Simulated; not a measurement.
# Random alloy of the monoclinic HfO2 with Si on Hf sites line, x = 0.1875 (96 atoms): relaxation and levels of theory

Which bonds does the relaxation leave, and how do the Kohn-Sham gap, forces and pressure change with k-mesh and functional?

Calculated with an electronic-structure code: Kohn-Sham DFT, PBE, PAW (set soft_2), plane waves; cutoff 420 eV, k-mesh 2×2×2, fermi-dirac smearing of 0.025 eV.

**The cell**

The cell holds 96 atoms: 26 Hf, 6 Si and 64 O. Its edges and angles: a = 10.145 Å, b = 10.243 Å, c = 10.500 Å, α = 90.0°, β = 99.6°, γ = 90.0°. It derives from HfO2 (monoclinic HfO2 with Si on Hf sites) and SiO2, repeated 2×2×2. Monoclinic HfO2 with Si on Hf sites: 96 atoms, 6 of 32 Hf sites given to Si at random, cell and internal coordinates interpolated linearly between the end members (Vegard's rule); not relaxed, displaced by a Gaussian of 0.02 Å. Lattice constants are starting values near those of PBE.

Cell and atoms were relaxed with PBE. The walk converged after 19 steps by the program's count, with a largest force component of 0.00796 eV/Å; it began at an r.m.s. force component of 0.91 eV/Å. The edges went from 10.145, 10.243, 10.500 to 10.186, 10.184, 10.851 Å, and the volume from 11.207 to 11.579 Å³ an atom (+3.3 %).

The input of the reference single point:

```yaml
crystal:
  lattice:
    - [10.18609, -0.05386, 0.02697]
    - [-0.05439, 10.18391, -0.03488]
    - [-1.73069, -0.02595, 10.71168]
  atoms:
    - { symbol: Hf, position: [0.13168, 0.00838, 0.12329] }
    - { symbol: Hf, position: [0.37014, 0.2697, 0.13514] }
    - { symbol: Si, position: [0.37839, 0.47998, 0.38872] }
    - { symbol: Hf, position: [0.15557, 0.24304, 0.36626] }
    [... 90 atom lines left out ...]
    - { symbol: O, position: [0.76606, 0.62007, 0.76522] }
    - { symbol: O, position: [0.71998, 0.8694, 0.99273] }
kpoints:
  mp_grid: { grid: [2, 2, 2] }
hamiltonian:
  xc: pbe
scf:
  occupations: { method: fermi_dirac, width: 0.025 }
output:
  forces: true
  stress: true
  populations: true
  dos:
    method: { smearing: { sigma: 0.08 } }
    de: 0.05
    projected: { site_lists: { Hf: [Hf], O: [O], Si: [Si] } }
  eigenvalues: true
  write_density: true
  write_potential: true
  volumetric_format: npy
```

**Bonds after relaxation**

Bonds by pair of elements; cutoffs follow the first minimum of g(r), held within bounds set by covalent radii, and pairs that aren't listed don't count as bonded:

```
pair A-B  cutoff (Å)  bonds  mean length (Å)  spread (Å)  shortest (Å)  B about A  A about B
    O-Hf        3.02    181             2.18       0.175          1.96       2.83       6.96
    O-Si        2.16     28             1.75       0.089          1.62      0.438       4.67
```

How many atoms have how many bonded neighbours:

```
element  mean  2   3   4  5  6   7
     Hf  6.96  0   0   0  0  1  25
      O  3.27  2  43  19  0  0   0
     Si  4.67  0   0   2  4  0   0
```

**Levels of theory**

Single points at the relaxed geometry:

| functional | k-mesh | Kohn-Sham gap (eV) | pressure (GPa) | r.m.s. force component (eV/Å) | SCF cycles | time |
| --- | --- | --- | --- | --- | --- | --- |
| PBE | 2×2×2 | 4.101 | 0.00 | 0.002 | 10 | 11 s |
| PBE | 3×3×3 | 4.102 | 0.01 | 0.002 | 10 | 18 s |
| PBE | 1×1×1 | 4.099 | 0.01 | 0.009 | 10 | 5.6 s |
| HSE06 | 1×1×1 | 5.781 | -5.82 | 0.127 | 21 | 59 s |
| r2SCAN | 2×2×2 | 4.614 | -5.75 | 0.086 | 10 | 11 s |
| PBEsol | 2×2×2 | 4.013 | -6.62 | 0.054 | 10 | 9.1 s |

The gap is that between the highest filled and lowest empty Kohn-Sham level on the run's k-points. Cutoffs: 420 eV for PBE, HSE06 and PBEsol; 500 eV for r2SCAN.

**Findings**

The relaxation changed a cell angle by 0.6°, the edge ratios by 3.9 % and moved atoms by 0.38 Å r.m.s., so the cell may have left the structure that it is named for. The Kohn-Sham gap is 4.10 eV with PBE on the 2×2×2 mesh and 4.10 eV on 3×3×3. On the 1×1×1 mesh HSE06 changes the gap by +1.68 eV against PBE. Carrying that shift over to the 3×3×3 mesh gives 4.10 + 1.68 = 5.78 eV, an estimate that takes the shift to be alike at all k-points. On the reference's mesh the gap changes with r2SCAN by +0.51 eV and PBEsol by -0.09 eV. Against the reference the pressure changes with r2SCAN by -5.8 GPa and PBEsol by -6.6 GPa; a negative change means a smaller volume than PBE would take. The denser mesh moves the energy by -0.0 meV/atom and the pressure by +0.00 GPa.

Limits: All single points share the geometry relaxed with PBE. One random arrangement of the atoms on their sites. Spin–orbit coupling is left out, which matters for the levels of the heavy elements. In some runs the program notes that the exchange threshold is loose for the stress and the SCF threshold is loose for the stress.

Measured cost of this study's runs, whether or not they are used above (Hf13Si3O32, 96 atoms), all on 1 × NVIDIA H100 80GB HBM3 with 6 threads of AMD EPYC 7R13 (Zen 3), shared host:

| run | level | k-mesh | cutoff | wall time |
| --- | --- | --- | --- | --- |
| SCF | PBE | 2×2×2 | 420 eV | 5.5 s |
| cell relaxation | PBE | 2×2×2 | 420 eV | 73 s |
| SCF and DOS | PBE | 2×2×2 | 420 eV | 11 s |
| SCF and DOS | PBE | 3×3×3 | 420 eV | 18 s |
| SCF and DOS | PBE | 1×1×1 | 420 eV | 5.6 s |
| SCF and DOS | HSE06 | 1×1×1 | 420 eV | 59 s |
| SCF and DOS | r2SCAN | 2×2×2 | 500 eV | 11 s |
| SCF and DOS | PBEsol | 2×2×2 | 420 eV | 9.1 s |

[Logs are printed without paths, hosts, clocks, repeated set-up lines and the standing remarks that a program may print on its own settings, such as how far it seeks lower states.]

[Hosts, paths, dates, database ids (printed as entryN), source tags and the programs' standing remarks are cut or masked in the printed files.]
